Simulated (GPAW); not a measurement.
Computed results, one entry a study.

```
! title: Screening of a field by 1T-BiTeBr monolayer
! method: GPAW, PAW setups; slab in vacuum (and 2 further levels or steps)
! program: GPAW 26.7.0
! settings of one run: mode pw, cutoff 400 eV, PBE, k mesh (9, 9), fermi-dirac smearing, smearing width 0.05 eV, nbands 160, dipole on, probe 6.8 Å, vac 9 Å
! cost: 10 runs, 27 min in all on 1 thread of Arm Neoverse V1, shared host (the runs of this entry)
! notes: The levels nearest the Fermi level on the mesh lie 1.60 eV apart, so the slab is gapped there: the smearing puts the Fermi level inside the gap, and from either face the ionisation energy is the work function plus 0.85 eV. Both are Kohn-Sham levels on the mesh, and semilocal gaps are too small, so the affinity tends to come out too large and the ionisation energy too small. The relaxation of atoms and cell ran in a fully periodic cell without the dipole layer, so the atoms of this polar layer felt a small spurious field. The layer’s cell and atoms come from the relaxation; spin-orbit coupling and temperature are left out.
! work function, upper and lower face (Fermi level placed in the gap by the smearing): 4.938 and 5.719 eV
! ionisation energy from the upper face (highest filled level on the mesh): 5.79 eV
! electron affinity from the upper face (lowest empty Kohn-Sham level on the mesh): 4.20 eV
! dipole along the normal: 0.0702 e Å
! induced dipole per field: 0.500 e Å per V/Å
! out-of-plane polarisability per area, α/(ε0 A): 5.54 Å
CELL_PARAMETERS angstrom
4.34079 0.00000 0.00000
-2.17039 3.75923 0.00000
0.00000 0.00000 21.56770
ATOMIC_POSITIONS crystal
Br 0.66667 0.33333 0.41729
Bi 0.00000 0.00000 0.50164
Te 0.33333 0.66667 0.58271
```

[Logs are printed without paths, hosts, clocks, repeated set-up lines and the standing remarks that a program may print on its own settings, such as how far it seeks lower states.]

[Hosts, paths, dates, database ids (printed as entryN), source tags and the programs' standing remarks are cut or masked in the printed files.]
